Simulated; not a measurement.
# The 2H-MoSSe monolayer under a gate

Wanted: Fermi level and gate voltage of the 2H-MoSSe monolayer as it is charged.

Method: plane-wave DFT, PBE-D3(BJ), built-in PAW.

### Step 1. Set-up

The cell holds 3 atoms: 1 Se, 1 Mo and 1 S. Its edges and angles: a = 3.250 Å, b = 3.250 Å, c = 37.793 Å, α = 90.0°, β = 90.0°, γ = 120.0°. Vacuum lies along c.

### Step 2. Relaxation

The starting cell is a guess, so the in-plane lattice and the atoms are relaxed first, with the slab cut off from its images along the normal.

File input.yaml:

```yaml
crystal:
  lattice:
    - [3.25, 0.0, 0.0]
    - [-1.625, 2.8145825623, 0.0]
    - [0.0, 0.0, 37.7930713787]
  atoms:
    - { symbol: Se, position: [0.3333333333, 0.6666666667, 0.4551098752] }
    - { symbol: Mo, position: [0.0, 0.0, 0.5029605897] }
    - { symbol: S, position: [0.3333333333, 0.6666666667, 0.5448901248] }
  periodic: [true, true, false]
kpoints:
  mp_grid: { grid: [12, 12, 1] }
hamiltonian:
  xc: pbe
  dispersion: d3bj
scf:
  occupations: { method: fermi_dirac, width: 0.05 }
  convergence: { dr2_threshold: 1.0e-09 }
relax:
  f_tol: 0.004
  max_steps: 90
  cell: {}
output:
  write_potential: true
  write_density: true
  volumetric_format: npy
```

On the command line:

```sh
> dft run input.yaml --threads 4 --pin off --max-ram 8192MiB --backend cpu --events-out ev --progress --plain --runs-dir out
```

Numbers of over 12 decimals in the logs are rounded to 6 here.

The program printed:

```text
Warning: relax.cell: scf.convergence.dr2_threshold = 1e-9 eV is looser than the 1.67247982531e-10 eV advised for a relaxation that steers and ends on the stress (1e-10 eV for each atom of the cell: 3, times the square of relax.cell.stress_2d_tol = 0.05 N/m over 13.4 Å (the atoms' height at the walk's start and 5 Å past either face), 3.733e-2 GPa, over a crystal's default 0.05). What an SCF threshold leaves in a stress goes as its square root, and in the free energy as the threshold itself, and one threshold admits the most on a small cell: [figures from the program's tests cut] Set scf.convergence.dr2_threshold to 1.67247982531e-10 eV or tighter. [rest of the remark cut]
Engine: dft, aarch64-unknown-linux-gnu
Pseudopotentials: kind: paw
Pseudopotential: Se, paw, valence charge 16, recommended cutoff 420 eV (normal), Se.paw
Pseudopotential: Mo, paw, valence charge 14, recommended cutoff 420 eV (normal), Mo.paw
Pseudopotential: S, paw, valence charge 6, recommended cutoff 420 eV (normal), S.paw
Functional definition: PBE
  parameter kappa = 0.804
  parameter beta = 0.066725
  exchange = pbe_x(kappa = kappa, mu = beta*pi^2/3)
  correlation = pbe_c(beta = beta)
Crystal: 3 atoms, lattice volume = 345.708 Å³
Basis set: ecut = 420 eV, 6895 PW (Γ), exchange–correlation on 48×48×512 points (8 copies of the dense FFT grid, shifted against one another)
Bands: 22, of which v1, the nominal top of the filled ones, is band 18 counted from 1 (17 counted from 0)
Symmetry: 6 space group operations
Space group: P3m1 (ITA 156), of the structure as read, at distance tolerance 7.0e-5 Å
k-points: 19 of 144 (time reversal used)
Non-local potential: Se, projectors of the file, l = 0: 2, l = 1: 2, l = 2: 3, l = 3: 1
Non-local potential: Mo, projectors of the file, l = 0: 3, l = 1: 2, l = 2: 2, l = 3: 1
Non-local potential: S, projectors of the file, l = 0: 2, l = 1: 2, l = 2: 2
PAW form: soft (Blöchl's): semilocal exchange-correlation on the pseudo side does not see the compensation charge
PAW one-centre angular grid: Se, 590 points (default); XC on 64 Gauss nodes
PAW one-centre angular grid: Mo, 590 points (default); XC on 64 Gauss nodes
PAW one-centre angular grid: S, 110 points (default); XC on 64 Gauss nodes
Initial density: superposition of atomic densities (neutral atoms: chi_scale 0, normalization atom), corrected by the library's trained network
Initial wavefunctions: pseudopotential atomic-orbital guess
Functional: x = pbe(κ = 0.804, μ = 0.219515), c = pbe(β = 0.066725)
SCF iter   1: F=—  HF=-11330.360256 eV  |F-HF|=—  |Δ(HF+E_count)|=         —  Δρ=3.05e-3  dr2=2.36e-1  ethr=1.77e-3  ⟨swp⟩=14.1  Hψ=3347  notcnv=0
preconditioner: auto → Resta (q_TF=auto, 1.871 Å⁻¹)  ε∞=2.3  [insulator: Δε(μ)=1.397 eV  Ē_g=7.530 eV  σ=0.050 eV  W_gap=1.00  n_scr=22 (ndim 8)  ℏωp=8.5 eV  f_vac=0.806  D(μ)=0.00/eV (n_scr^D=0)  ε∞_Penn≈2.3  vacuum switching on, ρ_ref=4.1e-3 e/Å³]
SCF iter   2: F=—  HF=-11330.433125 eV  |F-HF|=—  |Δ(HF+E_count)|=   7.29e-2  Δρ=5.62e-3  dr2=1.13e0  ethr=6.54e-4  ⟨swp⟩=4.4  Hψ=930  notcnv=0  recentre
SCF iter   3: F=—  HF=-11330.347353 eV  |F-HF|=—  |Δ(HF+E_count)|=   8.58e-2  Δρ=1.37e-3  dr2=4.93e-3  ethr=6.54e-4  ⟨swp⟩=3.3  Hψ=707  notcnv=0
SCF iter   4: F=—  HF=-11330.351658 eV  |F-HF|=—  |Δ(HF+E_count)|=   4.31e-3  Δρ=6.41e-4  dr2=3.97e-3  ethr=1.37e-5  ⟨swp⟩=4.1  Hψ=1193  notcnv=0
SCF iter   5: F=—  HF=-11330.351192 eV  |F-HF|=—  |Δ(HF+E_count)|=   4.66e-4  Δρ=2.27e-4  dr2=5.19e-4  ethr=1.10e-5  ⟨swp⟩=2.7  Hψ=504  notcnv=0
SCF iter   6: F=—  HF=-11330.351115 eV  |F-HF|=—  |Δ(HF+E_count)|=   7.75e-5  Δρ=1.38e-4  dr2=7.86e-5  ethr=1.44e-6  ⟨swp⟩=2.7  Hψ=684  notcnv=0
SCF iter   7: F=—  HF=-11330.351079 eV  |F-HF|=—  |Δ(HF+E_count)|=   3.58e-5  Δρ=2.13e-5  dr2=3.86e-6  ethr=2.18e-7  ⟨swp⟩=2.9  Hψ=866  notcnv=0
SCF iter   8: F=—  HF=-11330.351075 eV  |F-HF|=—  |Δ(HF+E_count)|=   3.99e-6  Δρ=6.27e-6  dr2=1.27e-7  ethr=1.07e-8  ⟨swp⟩=3.6  Hψ=936  notcnv=0
SCF iter   9: F=—  HF=-11330.351073 eV  |F-HF|=—  |Δ(HF+E_count)|=   1.44e-6  Δρ=1.32e-6  dr2=5.37e-9  ethr=3.54e-10  ⟨swp⟩=3.7  Hψ=954  notcnv=0
SCF iter  10: F=-11330.351073 eV  HF=-11330.351073 eV  |F-HF|=3.21e-9  |Δ(HF+E_count)|=   1.68e-8  Δρ=3.53e-7  dr2=3.33e-10  ethr=2.78e-12  ⟨swp⟩=13.7  Hψ=3606  notcnv=0
SCF 1 converged in 10 iterations: F = -11330.351073 eV  dr2 = 3.33e-10
  greatest PAW one-centre occupation: 1.000 electrons in one spin orbital (limit 2), on the Se atom at site 0 (counted from 0), in its partial waves of l = 2
relax step   1: F+E_penalty+E_count = -11330.35107339 eV  Δ(F+E_penalty+E_count) = +0.000e0 eV  max|allowed force component| = 1.534e0 eV/Å  Δτ_max = 0.0000 Å  P = -4.010 N/m  Ω = 345.708 Å³  fix = [c, alpha, beta]  reactions: c +0.000 N/m  (10 SCF iters, accepted)
Crystal: 3 atoms, lattice volume = 343.550 Å³
Basis set: ecut = 420 eV, 6859 PW (Γ), exchange–correlation on 48×48×512 points (8 copies of the dense FFT grid, shifted against one another)
Initial density: handed on by an earlier stage of this run
Initial wavefunctions: those handed on with the density
iter 1 solved again at ethr=4.59e-4 eV; its pass at ethr=3.10e-3 eV (dr2=1.65e-1 eV) is discarded
SCF iter   1: F=—  HF=-11330.327515 eV  |F-HF|=—  |Δ(HF+E_count)|=         —  Δρ=5.82e-3  dr2=1.68e-1  ethr=4.59e-4  ⟨swp⟩=2.2  Hψ=3456  notcnv=0
preconditioner: auto → Resta (q_TF=auto, 1.873 Å⁻¹)  ε∞=2.1  [insulator: Δε(μ)=1.110 eV  Ē_g=8.120 eV  σ=0.050 eV  W_gap=1.00  n_scr=22 (ndim 8)  ℏωp=8.5 eV  f_vac=0.817  D(μ)=0.00/eV (n_scr^D=0)  ε∞_Penn≈2.1  vacuum switching on, ρ_ref=4.8e-3 e/Å³]
SCF iter   2: F=—  HF=-11330.323853 eV  |F-HF|=—  |Δ(HF+E_count)|=   3.66e-3  Δρ=4.40e-3  dr2=1.71e-1  ethr=4.59e-4  ⟨swp⟩=3.8  Hψ=858  notcnv=0
SCF iter   3: F=—  HF=-11330.300063 eV  |F-HF|=—  |Δ(HF+E_count)|=   2.38e-2  Δρ=1.95e-3  dr2=1.14e-2  ethr=4.59e-4  ⟨swp⟩=2.6  Hψ=671  notcnv=0
SCF iter   4: F=—  HF=-11330.301460 eV  |F-HF|=—  |Δ(HF+E_count)|=   1.40e-3  Δρ=9.30e-4  dr2=1.67e-2  ethr=3.16e-5  ⟨swp⟩=3.4  Hψ=1058  notcnv=0
SCF iter   5: F=—  HF=-11330.299874 eV  |F-HF|=—  |Δ(HF+E_count)|=   1.59e-3  Δρ=3.34e-4  dr2=6.11e-4  ethr=3.16e-5  ⟨swp⟩=2.6  Hψ=587  notcnv=0
SCF iter   6: F=—  HF=-11330.299834 eV  |F-HF|=—  |Δ(HF+E_count)|=   3.99e-5  Δρ=1.13e-4  dr2=7.19e-5  ethr=1.70e-6  ⟨swp⟩=3.9  Hψ=961  notcnv=0
SCF iter   7: F=—  HF=-11330.299775 eV  |F-HF|=—  |Δ(HF+E_count)|=   5.87e-5  Δρ=2.57e-5  dr2=4.41e-6  ethr=2.00e-7  ⟨swp⟩=3.5  Hψ=949  notcnv=0
SCF iter   8: F=—  HF=-11330.299774 eV  |F-HF|=—  |Δ(HF+E_count)|=   1.13e-6  Δρ=6.03e-6  dr2=1.68e-7  ethr=1.22e-8  ⟨swp⟩=3.3  Hψ=850  notcnv=0
[...]
SCF iter   2: F=—  HF=-11330.490945 eV  |F-HF|=—  |Δ(HF+E_count)|=   1.18e-3  Δρ=2.71e-3  dr2=8.59e-2  ethr=1.84e-4  ⟨swp⟩=3.4  Hψ=782  notcnv=0
SCF iter   3: F=—  HF=-11330.481436 eV  |F-HF|=—  |Δ(HF+E_count)|=   9.51e-3  Δρ=1.37e-3  dr2=7.92e-3  ethr=1.84e-4  ⟨swp⟩=2.6  Hψ=606  notcnv=0
SCF iter   4: F=—  HF=-11330.482147 eV  |F-HF|=—  |Δ(HF+E_count)|=   7.11e-4  Δρ=8.25e-4  dr2=1.12e-2  ethr=2.20e-5  ⟨swp⟩=2.7  Hψ=897  notcnv=0
SCF iter   5: F=—  HF=-11330.481191 eV  |F-HF|=—  |Δ(HF+E_count)|=   9.56e-4  Δρ=3.07e-4  dr2=3.19e-4  ethr=2.20e-5  ⟨swp⟩=2.0  Hψ=502  notcnv=0
SCF iter   6: F=—  HF=-11330.481164 eV  |F-HF|=—  |Δ(HF+E_count)|=   2.67e-5  Δρ=1.18e-4  dr2=1.80e-4  ethr=8.87e-7  ⟨swp⟩=3.3  Hψ=919  notcnv=0
SCF iter   7: F=—  HF=-11330.481135 eV  |F-HF|=—  |Δ(HF+E_count)|=   2.86e-5  Δρ=3.97e-5  dr2=2.14e-5  ethr=5.00e-7  ⟨swp⟩=3.0  Hψ=924  notcnv=0
SCF iter   8: F=—  HF=-11330.481128 eV  |F-HF|=—  |Δ(HF+E_count)|=   7.78e-6  Δρ=7.32e-6  dr2=3.28e-7  ethr=5.94e-8  ⟨swp⟩=3.1  Hψ=814  notcnv=0
SCF iter   9: F=—  HF=-11330.481122 eV  |F-HF|=—  |Δ(HF+E_count)|=   5.26e-6  Δρ=1.51e-6  dr2=1.05e-8  ethr=9.11e-10  ⟨swp⟩=3.1  Hψ=911  notcnv=0
SCF iter  10: F=—  HF=-11330.481122 eV  |F-HF|=—  |Δ(HF+E_count)|=   3.60e-8  Δρ=4.99e-7  dr2=1.85e-9  ethr=2.93e-11  ⟨swp⟩=3.4  Hψ=942  notcnv=0
SCF iter  11: F=-11330.481122 eV  HF=-11330.481122 eV  |F-HF|=5.88e-10  |Δ(HF+E_count)|=   3.34e-9  Δρ=1.42e-7  dr2=1.80e-10  ethr=2.78e-12  ⟨swp⟩=12.6  Hψ=3249  notcnv=0
SCF 3 converged in 11 iterations: F = -11330.481122 eV  dr2 = 1.80e-10
relax step   3: F+E_penalty+E_count = -11330.48112250 eV  Δ(F+E_penalty+E_count) = -1.300e-1 eV  max|allowed force component| = 2.604e-1 eV/Å  Δτ_max = 0.0697 Å  P = -0.612 N/m  Ω = 339.401 Å³  energy of the carried Pulay correction = +1.194e-4 eV  fix = [c, alpha, beta]  reactions: c +0.000 N/m  (11 SCF iters, accepted)
[...]
relax step   4: F+E_penalty+E_count = -11330.48438383 eV  Δ(F+E_penalty+E_count) = -3.261e-3 eV  max|allowed force component| = 4.632e-2 eV/Å  Δτ_max = 0.0156 Å  P = +0.086 N/m  Ω = 338.693 Å³  energy of the carried Pulay correction = +1.329e-4 eV  fix = [c, alpha, beta]  reactions: c +0.000 N/m  (9 SCF iters, accepted)
[...]
relax step   5: F+E_penalty+E_count = -11330.48446226 eV  Δ(F+E_penalty+E_count) = -7.843e-5 eV  max|allowed force component| = 5.369e-3 eV/Å  Δτ_max = 0.0025 Å  P = -0.012 N/m  Ω = 338.770 Å³  energy of the carried Pulay correction = +1.314e-4 eV  fix = [c, alpha, beta]  reactions: c -0.000 N/m  (7 SCF iters, accepted)
[...]
relax step   6: F+E_penalty+E_count = -11330.48446377 eV  Δ(F+E_penalty+E_count) = -1.508e-6 eV  max|allowed force component| = 1.474e-4 eV/Å  Δτ_max = 0.0003 Å  P = -0.000 N/m  Ω = 338.758 Å³  energy of the carried Pulay correction = +1.317e-4 eV  fix = [c, alpha, beta]  reactions: c -0.000 N/m  (5 SCF iters, accepted)
Initial wavefunctions: pseudopotential atomic-orbital guess (no wavefunctions were taken with the density)
iter 1 solved again at ethr=1.27e-7 eV; its pass at ethr=3.10e-3 eV (dr2=4.59e-5 eV) is discarded
SCF iter   1: F=—  HF=-11330.484319 eV  |F-HF|=—  |Δ(HF+E_count)|=         —  Δρ=1.13e-5  dr2=6.41e-8  ethr=1.27e-7  ⟨swp⟩=6.5  Hψ=5534  notcnv=0
SCF iter   2: F=—  HF=-11330.484319 eV  |F-HF|=—  |Δ(HF+E_count)|=   4.17e-8  Δρ=5.64e-6  dr2=1.60e-8  ethr=1.78e-10  ⟨swp⟩=4.6  Hψ=1158  notcnv=0
SCF iter   3: F=—  HF=-11330.484319 eV  |F-HF|=—  |Δ(HF+E_count)|=   1.44e-8  Δρ=1.29e-6  dr2=1.18e-8  ethr=4.44e-11  ⟨swp⟩=2.9  Hψ=859  notcnv=0
SCF iter   4: F=—  HF=-11330.484319 eV  |F-HF|=—  |Δ(HF+E_count)|=  3.67e-10  Δρ=7.83e-7  dr2=1.02e-8  ethr=3.27e-11  ⟨swp⟩=2.9  Hψ=610  notcnv=0
SCF iter   5: F=—  HF=-11330.484319 eV  |F-HF|=—  |Δ(HF+E_count)|=  6.04e-10  Δρ=4.07e-7  dr2=1.48e-9  ethr=2.84e-11  ⟨swp⟩=1.7  Hψ=536  notcnv=0
SCF iter   6: F=-11330.484319 eV  HF=-11330.484319 eV  |F-HF|=5.62e-10  |Δ(HF+E_count)|=  5.64e-11  Δρ=1.46e-7  dr2=8.88e-11  ethr=2.78e-12  ⟨swp⟩=15.3  Hψ=3387  notcnv=0
SCF 7 converged in 6 iterations: F = -11330.484319 eV  dr2 = 8.88e-11
relax step   7: F+E_penalty+E_count = -11330.48431940 eV  Δ(F+E_penalty+E_count) = +1.444e-4 eV  max|allowed force component| = 1.387e-4 eV/Å  Δτ_max = 0.0000 Å  P = +0.001 N/m  Ω = 338.758 Å³  fix = [c, alpha, beta]  reactions: c +0.000 N/m  stress off target by 1.04e-3 N/m on what of the cell is left free  SCF on the basis re-selected at this cell (its energy is not comparable with the rows above)  (6 SCF iters)
basis re-selected at this cell: Δ(F+E_penalty+E_count) = +1.444e-4 eV, ΔP = +0.001 N/m vs the last step (what re-selecting the basis moved, of the pressure what is left beyond the Pulay correction that the steps carried, after the strain that the cell walked since its last selection, with what the two solves' SCF thresholds leave and, on support functions, any second-order correction that the steps lacked; it is no m [...]
WARN: The output density's exchange-correlation potential varies sharply where the density is thin. Do not read a vacuum level from v_tot or v_xc, or from such a field of the output density. On a cell that repeats whose density bears no net charge and no dipole along the vacuum's axis use v_es (v_loc + v_h of the components); under efield.dipole_correction with no amplitude use v_es + v_field, which holds any externa [...]
SCF converged after 6 iterations
Free energy (F): -11330.484319 eV
Harris-Foulkes:  -11330.484319 eV  (|F-HF|=5.62e-10)
Internal energy: -11330.484319 eV  (E = F + TS)
E sigma→0 (E₀):  -11330.484319 eV
Fermi energy:    -4.794187 eV
--- Per-component energies (eV) ---
  E_band       = -1096.499135
  E_kinetic    = 667.848136
  E_local      = -107551.818275  (includes V_loc(G=0)·N_el)
  E_nonlocal   = -424.494146
  E_hartree    = 53278.786337
  E_xc         = -385.671860
  E_vxc        = -415.801169  (∫ρ·V_xc dr)
  E_paw        = -5712.777437  (= ΣΔE_a)
  E_vpaw       = 70.194179  (= ΣTr[D̂ρ^β])
  E_aug_tail   = -0.000557  (compensation charges beyond the density's cutoff)
  E_ewald      = 48798.643688
  E_disp       = -1.000205  (pairwise vdW)
  E_smearing   = -0.000000  (= −TS)
  E_closure    = -0.000000  (closes the sum)
  Σ components = -11330.484319   (vs F -11330.484319, Δ=0.00e0)
--- Forces (eV/Å), atoms counted from 1 ---
  atom   1  Se     0.00000000    -0.00000000    -0.00007246
  atom   2  Mo    -0.00000000    -0.00000000     0.00013810
  atom   3  S      0.00000000    -0.00000000    -0.00006740
  max |Σ_I F_I| component: 1.76e-6 eV/Å
--- 2D stress c σ (N/m, compression-positive) ---
        0.001037       0.000000       0.000000
        0.000000       0.001037      -0.000000
        0.000000      -0.000000       0.000000
  P = ½ c Tr σ = 0.0010 N/m
--- Band table (eV; the first three rows and the last of 19) ---
  k-point 0: bands = [... 14 lower, -7.6119, -6.7576, -6.7576, -5.7046, -2.7310, -2.7310, -2.3964, -2.3964]
  k-point 1: bands = [... 14 lower, -7.7963, -6.8954, -6.6983, -5.7300, -2.9159, -2.8034, -2.6504, -2.4537]
  k-point 2: bands = [... 14 lower, -7.8204, -7.1261, -6.7661, -5.9130, -3.4737, -2.9970, -2.9031, -2.1592]
  k-point 18: bands = [... 14 lower, -9.0791, -8.5581, -7.7731, -5.6177, -3.9462, -2.8066, -2.2309, -0.8731]
  the weakly bound empty levels are not read free of the cell's end (no_gap_told)
--- Relaxed structure (6 steps of the walk, 5 accepted, 1 SCFs on fresh bases) ---
  F+E_penalty+E_count = -11330.48431940 eV   max|allowed force component| = 1.387e-4 eV/Å   (the final SCF, on the basis selected at the relaxed cell)
  cell:  # Å, volume = 338.7583 Å³
    - [3.217167, 0.0, 0]
    - [-1.608583, 2.786148, 0]
    - [0, 0, 37.7930713787]
  atoms:
    - { symbol: Se, position: [0.333333, 0.666667, 0.457308] }
    - { symbol: Mo, position: [0, -3.700743415524894e-17, 0.502537] }
    - { symbol: S, position: [0.333333, 0.666667, 0.543116] }
```

Elapsed: 26 s, on 4 threads of Arm Neoverse V2, shared host; peak memory 0.68 GiB.

Step by step:

| step | energy less that of the first step (eV) | largest force component (eV/Å) | volume (Å³) |
| --- | --- | --- | --- |
| 1 | 0.0000 | 1.5340 | 345.71 |
| 2 | 0.0513 | 2.5502 | 343.55 |
| 3 | -0.1300 | 0.2604 | 339.40 |
| 4 | -0.1333 | 0.0463 | 338.69 |
| 5 | -0.1334 | 0.0054 | 338.77 |
| 6 | -0.1334 | 0.0001 | 338.76 |
| 7* | -0.1332 | 0.0001 | 338.76 |

Relaxation steps marked * repeat the geometry before them on a plane-wave basis chosen anew for their cell, so energy and pressure can jump there. Relaxation step 2 was tried and not accepted.

Forces are held to the 6 operations that the run works with; a distortion that breaks them can't arise in this run.

| cell as run | before | after | change |
| --- | --- | --- | --- |
| a (Å) | 3.250 | 3.217 | -1.0 % |
| b (Å) | 3.250 | 3.217 | -1.0 % |

The atoms that moved most (Å, along periodic axes as changes of fractional coordinates times the final cell, across vacuum about the mean position):

| atom | dx | dy | dz | length |
| --- | --- | --- | --- | --- |
| Se1 | 0.000 | 0.000 | 0.083 | 0.083 |
| S3 | 0.000 | 0.000 | -0.067 | 0.067 |
| Mo2 | 0.000 | 0.000 | -0.016 | 0.016 |

Final coordinates:

```xyz
3
Lattice="3.2172 0.0000 0.0000 -1.6086 2.7861 0.0000 0.0000 0.0000 37.7931" Properties=species:S:1:pos:R:3
Se    0.0000    1.8574   17.2831
Mo    0.0000    0.0000   18.9924
S     0.0000    1.8574   20.5260
```

The lattice constant a goes from 3.250 to 3.217 Å.

(Continued in part 2 of 3.)

[Logs are printed without paths, hosts, clocks, repeated set-up lines and the standing remarks that a program may print on its own settings, such as how far it seeks lower states.]

[Hosts, paths, dates, database ids (printed as entryN), source tags and the programs' standing remarks are cut or masked in the printed files.]

[Maps of the electrostatic potential energy from the program leave out the sawtooth potential of an applied field or a dipole correction, so their vacuum need not be flat; planar profiles and work functions include it.]
